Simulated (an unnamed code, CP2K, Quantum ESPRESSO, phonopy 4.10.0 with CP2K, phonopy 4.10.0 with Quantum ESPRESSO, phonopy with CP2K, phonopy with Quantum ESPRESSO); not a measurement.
## Sb (P-3m1): what a setting does to phonons from forces

Aim: how the phonons of Sb (P-3m1) from displaced cells move with one setting.

Calculated with Quantum ESPRESSO 7.5; DFT LDA, scalar-relativistic, plane waves, JTH PAW pseudopotentials (first level).

## Step 1: The structure

The cell holds 2 atoms: 2 Sb. Cell: a = 4.120 Å, b = 4.120 Å, c = 20.000 Å, α = 90.0°, β = 90.0°, γ = 120.0°. Vacuum lies along c.

## Step 2: A probe with smearing

A cheap run with smearing and empty bands tells whether the crystal has a gap, which sets the smearing width and the k meshes later on.

This step: DFT LDA, scalar-relativistic, plane waves, PAW; PAW set soft_1 (unnamed code).

input.yaml

```yaml
crystal:
  lattice:
    - [4.12, 0.0, 0.0]
    - [-2.06, 3.56802, 0.0]
    - [0.0, 0.0, 20.0]
  atoms:
    - { symbol: Sb, position: [0.333333, 0.666667, 0.541] }
    - { symbol: Sb, position: [0.666667, 0.333333, 0.459] }
kpoints:
  mp_grid: { grid: [6, 6, 1] }
hamiltonian:
  xc: lda
  pseudopotentials: { kind: paw, paw: { folder: soft_1 }, xc_functional: pbe }
scf:
  occupations: { method: gaussian, width: 0.1 }
output:
  forces: true
  stress: true
  eigenvalues: true
```

Launch:

```bash
> dft run input.yaml --threads 4 --pin off --max-ram 9216MiB --backend cpu --events-out ev --progress --plain --runs-dir out
```

Numbers of over 12 decimals in the logs are rounded to 6 here.

Log:

```text
Warning: the atoms were moved onto the symmetric positions of the space group found under crystal.symmetry.tolerance 1.0e-5 (fractional; no operation is sought that the atoms, as they stand in a round, miss by more than twice it, and no atom is moved by as much as it), and the run uses the moved positions. Before a round's move an operation carried an atom to 4.12e-6 Å from where it should land, the largest such dist [...]
Engine: dft, aarch64-unknown-linux-gnu
Pseudopotentials: kind: paw
Pseudopotential: Sb, paw, valence charge 15, recommended cutoff 420 eV (normal), soft_1/Sb.paw
Functional definition: SPW92
  exchange = slater_x
  correlation = pw_c
Crystal: 2 atoms, lattice volume = 294.005 Å³
Basis set: ecut = 420 eV, 5647 PW (Γ)
Bands: 19, of which v1, the nominal top of the filled ones, is band 15 counted from 1 (14 counted from 0)
Symmetry: 12 space group operations
[...]
E_ewald      = 3716.522240
  E_core_change = 1.117622  (= ΣΔE_core)
  E_smearing   = -0.000000  (= −TS)
  E_closure    = 0.000000  (closes the sum)
  Σ components = -12671.229500   (vs F -12671.229500, Δ=0.00e0)
--- Forces (eV/Å), atoms counted from 1 ---
  atom   1  Sb    -0.00000000    -0.00000000    -0.52231566
  atom   2  Sb     0.00000000     0.00000000     0.52231566
  max |Σ_I F_I| component: 1.11e-16 eV/Å
--- Stress (GPa, compression-positive) ---
       -0.715245       0.000000      -0.000000
        0.000000      -0.715245      -0.000000
       -0.000000      -0.000000      -0.466894
  P = ⅓ Tr σ = -0.6325 GPa (-6.325 kbar)
--- Band table (eV; the first three rows and the last of 7) ---
  k-point 0: bands = [... 11 lower, -8.5157, -2.7126, -2.0876, -2.0876, -0.6196, 0.6660, 0.6660, 2.3862]
  k-point 1: bands = [... 11 lower, -8.5439, -3.8719, -2.6272, -2.6159, -0.3757, 1.1118, 1.1312, 2.7093]
  k-point 2: bands = [... 11 lower, -9.0912, -5.0862, -3.3462, -2.9425, -0.8653, 0.9346, 1.4200, 3.3781]
  k-point 6: bands = [... 11 lower, -10.6327, -5.5798, -3.8931, -3.8931, -0.6428, 1.4246, 1.4246, 4.4966]
[key lines of the parts left out:]
SCF converged after 6 iterations
Free energy (F): -12671.229500 eV
Fermi energy:    -1.480876 eV
```

The job ended after 0.77 s (4 threads of Arm Neoverse V2, shared host; peak memory 0.44 GiB; 2.3 s of CPU time).

Worked out from the results:

```
gap on the k-mesh : 1.222 eV
area per atom     : 7.35 Å²
```

A gap of 1.2 eV opens on this mesh, so the crystal is taken as an insulator.

## Step 3: The level's own cell, Quantum ESPRESSO LDA

A level has its own equilibrium cell, which is sought here; levels that aren't relaxed below take the first one's cell. Plane waves with JTH PAW potentials: the basis doesn't move with the atoms and converges with the cutoff.

This step: DFT LDA, scalar-relativistic, plane waves, JTH PAW pseudopotentials (Quantum ESPRESSO 7.5).

relax.py

```python
import os
import numpy as np
from ase.io import read, write
from ase.calculators.espresso import Espresso, EspressoProfile
from ase.constraints import FixSymmetry
from ase.optimize import BFGS
from ase.filters import FrechetCellFilter

def calculator(label):
    return Espresso(profile=EspressoProfile(command='mpirun -n 4 pw.x -nk 4', pseudo_dir=os.path.abspath('pseudo')), directory=label,
                    pseudopotentials={'Sb': 'Sb.upf'}, kpts=(6, 6, 1),
                    input_data=dict(ecutwfc=54.0, ecutrho=270.0, occupations='smearing', smearing='gaussian', degauss=0.002, conv_thr=1e-10,
                                    mixing_beta=0.7, electron_maxstep=200, tprnfor=True, tstress=True, disk_io='none'))

atoms = read('POSCAR')
atoms.set_constraint(FixSymmetry(atoms, symprec=1e-3))
atoms.calc = calculator('relax')
opt = BFGS(FrechetCellFilter(atoms, mask=[1, 1, 0, 0, 0, 1]), trajectory='relax.traj')
if not opt.run(fmax=0.002, steps=80):
    raise RuntimeError('relaxation not converged')
print('cell', atoms.cell.cellpar().round(4), 'volume per atom', round(atoms.get_volume() / len(atoms), 4))
```

POSCAR

```
Sb
 1.0000000000000000
     4.1200000000000001    0.0000000000000000    0.0000000000000000
    -2.0600000000000001    3.5680200000000002    0.0000000000000000
     0.0000000000000000    0.0000000000000000   20.0000000000000000
 Sb 
   2
Direct
  0.3333330000000000  0.6666670000000000  0.5410000000000000
  0.6666670000000001  0.3333330000000000  0.4590000000000000
```

Launch:

```bash
> python relax.py
```

Log:

```text
[banners, grids, parts of the stress and lines that vanish by symmetry left out]
[clock times left out]
Step          Energy          fmax
BFGS:    0   -12648.864468        0.700367
BFGS:    1   -12648.882080        0.552818
BFGS:    2   -12648.901143        0.226361
BFGS:    3   -12648.902452        0.157660
[...]
BFGS:    8   -12648.904920        0.002467
BFGS:    9   -12648.904925        0.001403
cell [  4.0049   4.0049  20.      90.      90.     120.    ] volume per atom 138.9058
```

Relaxation path:

| step | energy less that of the first step (eV) | largest force (eV/Å) | volume (Å³) |
| --- | --- | --- | --- |
| 1 | 0.0000 | 0.5003 | 294.00 |
| 2 | -0.0176 | 0.3175 | 291.08 |
| 3 | -0.0367 | 0.2264 | 282.25 |
| 4 | -0.0380 | 0.1577 | 282.28 |
| 5 | -0.0404 | 0.0031 | 280.39 |
| 6 | -0.0406 | 0.0234 | 278.60 |
| 7 | -0.0405 | 0.0065 | 277.88 |
| 8 | -0.0405 | 0.0017 | 277.86 |
| 9 | -0.0405 | 0.0025 | 277.77 |
| 10 | -0.0405 | 0.0007 | 277.81 |

| cell as run | before | after | change |
| --- | --- | --- | --- |
| a (Å) | 4.120 | 4.005 | -2.8 % |
| b (Å) | 4.120 | 4.005 | -2.8 % |

The relaxed structure:

```
CELL_PARAMETERS angstrom
4.00493 0.00000 0.00000
-2.00246 3.46837 0.00000
0.00000 0.00000 20.00000
ATOMIC_POSITIONS crystal
Sb 0.33333 0.66667 0.54062
Sb 0.66667 0.33333 0.45938
```

Worked out from the results:

- area per atom: 6.945 Å²

The cutoff is raised for this step, since the stress converges more slowly than the forces and a low one would shrink the cell.

## Step 4: Forces on displaced atoms, Quantum ESPRESSO LDA (own cell)

At the zone centre all cells move alike, so single atoms of the unit cell are moved, by 0.02 Å along the few directions that symmetry leaves unlike. A plane-wave run of another program serves as the yardstick of the series.

forces.py

```python
import os
import numpy as np
from ase.io import read, write
from ase.calculators.espresso import Espresso, EspressoProfile
from glob import glob

def calculator(label):
    return Espresso(profile=EspressoProfile(command='mpirun -n 4 pw.x -nk 4', pseudo_dir=os.path.abspath('pseudo')), directory=label,
                    pseudopotentials={'Sb': 'Sb.upf'}, kpts=(6, 6, 1),
                    input_data=dict(ecutwfc=40.0, ecutrho=200.0, occupations='smearing', smearing='gaussian', degauss=0.002, conv_thr=1e-10,
                                    mixing_beta=0.7, electron_maxstep=200, tprnfor=True, tstress=False, disk_io='none'))

forces = []
for name in sorted(glob('POSCAR-*')):
    atoms = read(name, format='vasp')
    atoms.calc = calculator(name.replace('POSCAR', 'disp'))
    forces.append(atoms.get_forces())
    print(name, 'energy', round(atoms.get_potential_energy(), 6), 'eV  largest force', round(float(abs(forces[-1]).max()), 5), 'eV/A', flush=True)
np.save('forces.npy', np.array(forces))
```

POSCAR

```
Sb
 1.0000000000000000
     4.0049299382345183    0.0000000000000000    0.0000000000000000
    -2.0024649941172594    3.4683710524541800    0.0000000000000000
     0.0000000000000000    0.0000000000000000   20.0000000000000000
 Sb 
   2
Direct
  0.3333333333333334  0.6666666666666666  0.5406246000000000
  0.6666666666666666  0.3333333333333334  0.4593754000000000
```

displace.py

```python
import phonopy
from phonopy.interface.calculator import read_crystal_structure, write_supercells_with_displacements

cell, info = read_crystal_structure('POSCAR', interface_mode='vasp')
ph = phonopy.Phonopy(cell, supercell_matrix=[1, 1, 1], primitive_matrix='P')
ph.generate_displacements(distance=0.02, is_diagonal=False)
write_supercells_with_displacements('vasp', ph.supercell, ph.supercells_with_displacements)
ph.save('phonopy_disp.yaml')
print(len(ph.supercells_with_displacements), 'displaced supercells of', len(ph.supercell), 'atoms')
```

Launch:

```bash
> python displace.py
> python forces.py
```

Log:

```text
POSCAR-001 energy -12648.889378 eV  largest force 0.12793 eV/A
POSCAR-002 energy -12648.888723 eV  largest force 0.19306 eV/A
POSCAR-003 energy -12648.888667 eV  largest force 0.19942 eV/A
```

The largest force components lie between 0.13 and 0.20 eV/Å. The forces are taken at 40 Ry, well under the cutoff of the relaxation, so they carry a larger basis error.

## Step 5: Force constants by phonopy, Quantum ESPRESSO LDA (own cell)

Forces over shifts give the constants, symmetry fills in the rest, and the drift of the forces is removed so that the acoustic modes vanish at Γ.

phonons.py

```python
import numpy as np
import phonopy

ph = phonopy.load('phonopy_disp.yaml', produce_fc=False, is_nac=False)
f = np.load('forces.npy')
ph.forces = f - f.mean(axis=1, keepdims=True)
ph.produce_force_constants()
ph.symmetrize_force_constants()
ph.run_qpoints([[0, 0, 0]])
print('THz', np.round(ph.qpoints.frequencies[0], 3))
ph.set_irreps([0, 0, 0], degeneracy_tolerance=0.05)
ph.show_irreps()
```

Launch:

```bash
> python phonons.py
```

Log:

```text
THz [-0.     0.     0.     5.067  5.067  6.276]

-------------------------------
  Irreducible representations
-------------------------------
q-point: [0. 0. 0.]
Point group: -3m
Point group at q-point: -3m

Original rotation matrices:

     1         2         3         4         5         6
 --------  --------  --------  --------  --------  --------
  1  0  0  -1  0  0   0 -1  0   0  1  0  -1  1  0   1 -1  0
  0  1  0   0 -1  0   1 -1  0  -1  1  0  -1  0  0   1  0  0
  0  0  1   0  0 -1   0  0  1   0  0 -1   0  0  1   0  0 -1

     7         8         9        10        11        12
 --------  --------  --------  --------  --------  --------
  0  1  0   0 -1  0   1 -1  0  -1  1  0  -1  0  0   1  0  0
  1  0  0  -1  0  0   0 -1  0   0  1  0  -1  1  0   1 -1  0
  0  0 -1   0  0  1   0  0 -1   0  0  1   0  0 -1   0  0  1

Transformation matrix:

 1.000  0.000  0.000
 0.000  1.000  0.000
 0.000  0.000  1.000

Rotation matrices after transformation matrix:

     E         i        C3        S6        C3        S6
 --------  --------  --------  --------  --------  --------
  1  0  0  -1  0  0   0 -1  0   0  1  0  -1  1  0   1 -1  0
  0  1  0   0 -1  0   1 -1  0  -1  1  0  -1  0  0   1  0  0
  0  0  1   0  0 -1   0  0  1   0  0 -1   0  0  1   0  0 -1

    C2'       sgd       C2'       sgd       C2'       sgd
 --------  --------  --------  --------  --------  --------
  0  1  0   0 -1  0   1 -1  0  -1  1  0  -1  0  0   1  0  0
  1  0  0  -1  0  0   0 -1  0   0  1  0  -1  1  0   1 -1  0
  0  0 -1   0  0  1   0  0 -1   0  0  1   0  0 -1   0  0  1

Character table:

  1 (  -0.000): Not found. Try adjusting tolerance value in IRREPS.
    ( 3,   0.0) ( 3, 180.0) ( 0,   0.0) ( 0,   0.0) ( 0,   0.0) ( 0,   0.0)
    ( 1, 180.0) ( 1,   0.0) ( 1, 180.0) ( 1,   0.0) ( 1, 180.0) ( 1,   0.0)

  4 (   5.067): Eg
    ( 2,   0.0) ( 2,   0.0) ( 1, 180.0) ( 1, 180.0) ( 1, 180.0) ( 1, 180.0)
    ( 0,   0.0) ( 0,   0.0) ( 0,   0.0) ( 0,   0.0) ( 0,   0.0) ( 0,   0.0)

  6 (   6.276): A1g
    ( 1,   0.0) ( 1,   0.0) ( 1,   0.0) ( 1,   0.0) ( 1,   0.0) ( 1,   0.0)
    ( 1,   0.0) ( 1,   0.0) ( 1,   0.0) ( 1,   0.0) ( 1,   0.0) ( 1,   0.0)
```

Numbers from this step:

```yaml
highest_optical_zone_centre_mode_no_lo_to_term: 209.3 cm⁻¹
lowest_optical_zone_centre_mode: 169.0 cm⁻¹
```

No LO-TO term; unit eigenvectors of the mass-weighted matrix. Modes at Γ:

| mode | frequency (cm⁻¹) |
| --- | --- |
| 1 | 0.0 |
| 2 | 0.0 |
| 3 | 0.0 |
| 4 | 169.0 |
| 5 | 169.0 |
| 6 | 209.3 |

Displacements in mode 4 (169.0 cm⁻¹), the largest set to 1:
```
Sb1  0.00  1.00  0.00
Sb2  0.00 -1.00  0.00
```

Displacements in mode 6 (209.3 cm⁻¹), the largest set to 1:
```
Sb1  0.00  0.00 -1.00
Sb2  0.00  0.00  1.00
```

The lowest optical mode at Γ lies at 169 cm⁻¹.

## Step 6: Displaced cells, k mesh 12×12×1

Forces are sums over the zone, so the k mesh is scanned at a fixed cell. Gaussian orbitals (DZVP-MOLOPT-SR-GTH) carry the states and a plane-wave grid the density; both limit the forces.

This step: DFT LDA, Gaussian and plane waves, DZVP-MOLOPT-SR-GTH basis, GTH pseudopotentials (CP2K 2026.2).

forces.py

```python
import os
import numpy as np
from ase.io import read, write
from ase.units import Rydberg
from ase.calculators.cp2k import CP2K
from glob import glob

INP = '''&FORCE_EVAL
 &DFT
  &XC
   &XC_FUNCTIONAL PADE
   &END
  &END
  &MGRID
   REL_CUTOFF 60
  &END
  &QS
   EPS_DEFAULT 1E-12
  &END
  &KPOINTS
   SCHEME MONKHORST-PACK 12 12 1
   GAMMA_CENTERED T
  &END
  &SCF
   EPS_SCF 2E-8
   SCF_GUESS ATOMIC
   ADDED_MOS 8
   &DIAGONALIZATION
   &END
   &MIXING
    METHOD BROYDEN_MIXING
    ALPHA 0.2
    NBUFFER 10
   &END
   &SMEAR
    METHOD FERMI_DIRAC
    ELECTRONIC_TEMPERATURE 300
   &END
  &END
 &END
&END'''

def calculator(label):
    return CP2K(command='mpirun -n 4 cp2k.psmp -s', label=label, xc=None, basis_set='DZVP-MOLOPT-SR-GTH', basis_set_file='BASIS_MOLOPT',
                potential_file='GTH_POTENTIALS', pseudo_potential='GTH-PADE', cutoff=800 * Rydberg, max_scf=200,
                stress_tensor=False, print_level='MEDIUM', inp=INP)

forces = []
for name in sorted(glob('POSCAR-*')):
    atoms = read(name, format='vasp')
    atoms.calc = calculator(name.replace('POSCAR', 'disp'))
    forces.append(atoms.get_forces())
    print(name, 'energy', round(atoms.get_potential_energy(), 6), 'eV  largest force', round(float(abs(forces[-1]).max()), 5), 'eV/A', flush=True)
    atoms.calc.close()
np.save('forces.npy', np.array(forces))
```

POSCAR is that of step 4.

displace.py is that of step 4.

Launch:

```bash
> python displace.py
> python forces.py
```

Log:

```text
POSCAR-001 energy -304.584028 eV  largest force 0.12646 eV/A
POSCAR-002 energy -304.584559 eV  largest force 0.135 eV/A
POSCAR-003 energy -304.582032 eV  largest force 0.26441 eV/A
```

The largest force components lie between 0.13 and 0.26 eV/Å.

## Step 7: From forces to phonons, k mesh 12×12×1

phonons.py is that of step 5.

Launch:

```bash
> python phonons.py
```

Log:

```text
THz [-0.    -0.     0.     5.038  5.038  6.331]

-------------------------------
  Irreducible representations
-------------------------------
q-point: [0. 0. 0.]
Point group: -3m
Point group at q-point: -3m

Original rotation matrices:

     1         2         3         4         5         6
 --------  --------  --------  --------  --------  --------
  1  0  0  -1  0  0   0 -1  0   0  1  0  -1  1  0   1 -1  0
  0  1  0   0 -1  0   1 -1  0  -1  1  0  -1  0  0   1  0  0
  0  0  1   0  0 -1   0  0  1   0  0 -1   0  0  1   0  0 -1

     7         8         9        10        11        12
 --------  --------  --------  --------  --------  --------
[...]
Transformation matrix:

 1.000  0.000  0.000
 0.000  1.000  0.000
 0.000  0.000  1.000

Rotation matrices after transformation matrix:

     E         i        C3        S6        C3        S6
 --------  --------  --------  --------  --------  --------
[...]
C2'       sgd       C2'       sgd       C2'       sgd
 --------  --------  --------  --------  --------  --------
[...]
1  0  0  -1  0  0   0 -1  0   0  1  0  -1  1  0   1 -1  0
  0  0 -1   0  0  1   0  0 -1   0  0  1   0  0 -1   0  0  1

Character table:

  1 (  -0.000): Not found. Try adjusting tolerance value in IRREPS.
    ( 3,   0.0) ( 3, 180.0) ( 0,   0.0) ( 0,   0.0) ( 0,   0.0) ( 0,   0.0)
    ( 1, 180.0) ( 1,   0.0) ( 1, 180.0) ( 1,   0.0) ( 1, 180.0) ( 1,   0.0)

  4 (   5.038): Eg
    ( 2,   0.0) ( 2,   0.0) ( 1, 180.0) ( 1, 180.0) ( 1, 180.0) ( 1, 180.0)
    ( 0,   0.0) ( 0,   0.0) ( 0,   0.0) ( 0,   0.0) ( 0,   0.0) ( 0,   0.0)

  6 (   6.331): A1g
    ( 1,   0.0) ( 1,   0.0) ( 1,   0.0) ( 1,   0.0) ( 1,   0.0) ( 1,   0.0)
    ( 1,   0.0) ( 1,   0.0) ( 1,   0.0) ( 1,   0.0) ( 1,   0.0) ( 1,   0.0)
```

The highest optical mode goes from 209.3 cm⁻¹ in the first run to 211.2 cm⁻¹ in the same cell.

## Step 8: The two compared: Quantum ESPRESSO LDA JTH PAW 40 (own cell) and CP2K LDA DZVP-MOLOPT-SR-GTH 800, k 12x12x1

Modes are matched by rank at each shared wavevector, so modes of unlike symmetry can be paired where their order differs.

Worked out from the results:

```
root-mean-square difference : 1.33 cm⁻¹
largest difference          : 1.84 cm⁻¹
```

Mode numbers are those of the first run; the acoustic modes at Γ are left out. Frequencies side by side, by row:

| q (reciprocal lattice) | mode | Quantum ESPRESSO LDA JTH PAW 40 (own cell) (cm⁻¹) | CP2K LDA DZVP-MOLOPT-SR-GTH 800, k 12x12x1 (cm⁻¹) |
| --- | --- | --- | --- |
| 0 0 0 | 4 | 169 | 168.1 |
| 0 0 0 | 5 | 169 | 168.1 |
| 0 0 0 | 6 | 209.3 | 211.2 |

The largest difference on the solved modes is 1.84 cm⁻¹, 0.88 % of the first level's highest frequency.

## Step 9: Forces on displaced atoms, k mesh 3×3×1

forces.py: that of step 6 with these lines changed.

```diff
@@ -20,3 +20,3 @@
   &KPOINTS
-   SCHEME MONKHORST-PACK 12 12 1
+   SCHEME MONKHORST-PACK 3 3 1
    GAMMA_CENTERED T
```

POSCAR is that of step 6.

displace.py is that of step 6.

Launch:

```bash
> python displace.py
> python forces.py
```

Log:

```text
POSCAR-001 energy -304.103141 eV  largest force 0.22518 eV/A
POSCAR-002 energy -304.098079 eV  largest force 0.42246 eV/A
POSCAR-003 energy -304.107172 eV  largest force 0.02947 eV/A
```

The largest force components lie between 0.029 and 0.42 eV/Å.

## Step 10: From forces to phonons, k mesh 3×3×1

phonons.py is that of step 7.

Launch:

```bash
> python phonons.py
```

Log:

```text
THz [-0.     0.     0.     5.393  5.393  6.28 ]

-------------------------------
  Irreducible representations
-------------------------------
q-point: [0. 0. 0.]
Point group: -3m
Point group at q-point: -3m

Original rotation matrices:

     1         2         3         4         5         6
 --------  --------  --------  --------  --------  --------
  1  0  0  -1  0  0   0 -1  0   0  1  0  -1  1  0   1 -1  0
  0  1  0   0 -1  0   1 -1  0  -1  1  0  -1  0  0   1  0  0
  0  0  1   0  0 -1   0  0  1   0  0 -1   0  0  1   0  0 -1

     7         8         9        10        11        12
 --------  --------  --------  --------  --------  --------
[...]
Transformation matrix:

 1.000  0.000  0.000
 0.000  1.000  0.000
 0.000  0.000  1.000

Rotation matrices after transformation matrix:

     E         i        C3        S6        C3        S6
 --------  --------  --------  --------  --------  --------
[...]
C2'       sgd       C2'       sgd       C2'       sgd
 --------  --------  --------  --------  --------  --------
[...]
1  0  0  -1  0  0   0 -1  0   0  1  0  -1  1  0   1 -1  0
  0  0 -1   0  0  1   0  0 -1   0  0  1   0  0 -1   0  0  1

Character table:

  1 (  -0.000): Not found. Try adjusting tolerance value in IRREPS.
    ( 3,   0.0) ( 3, 180.0) ( 0,   0.0) ( 0,   0.0) ( 0,   0.0) ( 0,   0.0)
    ( 1, 180.0) ( 1,   0.0) ( 1, 180.0) ( 1,   0.0) ( 1, 180.0) ( 1,   0.0)

  4 (   5.393): Eg
    ( 2,   0.0) ( 2,   0.0) ( 1, 180.0) ( 1, 180.0) ( 1, 180.0) ( 1, 180.0)
    ( 0,   0.0) ( 0,   0.0) ( 0,   0.0) ( 0,   0.0) ( 0,   0.0) ( 0,   0.0)

  6 (   6.280): A1g
    ( 1,   0.0) ( 1,   0.0) ( 1,   0.0) ( 1,   0.0) ( 1,   0.0) ( 1,   0.0)
    ( 1,   0.0) ( 1,   0.0) ( 1,   0.0) ( 1,   0.0) ( 1,   0.0) ( 1,   0.0)
```

The highest optical mode goes from 209.3 cm⁻¹ in the first run to 209.5 cm⁻¹ in the same cell.

## Step 11: Side by side: Quantum ESPRESSO LDA JTH PAW 40 (own cell) and CP2K LDA DZVP-MOLOPT-SR-GTH 800, k 3x3x1

Modes are paired by rank here, not by symmetry.

Numbers from this step:

* root-mean-square difference: 8.88 cm⁻¹
* largest difference: 10.87 cm⁻¹

Mode numbers are those of the first run; the acoustic modes at Γ are left out. Frequencies side by side, by row:

| q (reciprocal lattice) | mode | Quantum ESPRESSO LDA JTH PAW 40 (own cell) (cm⁻¹) | CP2K LDA DZVP-MOLOPT-SR-GTH 800, k 3x3x1 (cm⁻¹) |
| --- | --- | --- | --- |
| 0 0 0 | 4 | 169 | 179.9 |
| 0 0 0 | 5 | 169 | 179.9 |
| 0 0 0 | 6 | 209.3 | 209.5 |

The largest difference on the solved modes is 10.9 cm⁻¹, 5.2 % of the first level's highest frequency, between 169 and 180 cm⁻¹ as paired by rank.

(Part 1 of 2 ends here.)

[Host names and launcher messages were left out of these logs when they were recorded.]

[Logs are printed without paths, hosts, clocks, repeated set-up lines and the standing remarks that a program may print on its own settings, such as how far it seeks lower states.]

[Hosts, paths, dates, database ids (printed as entryN), source tags and the programs' standing remarks are cut or masked in the printed files.]
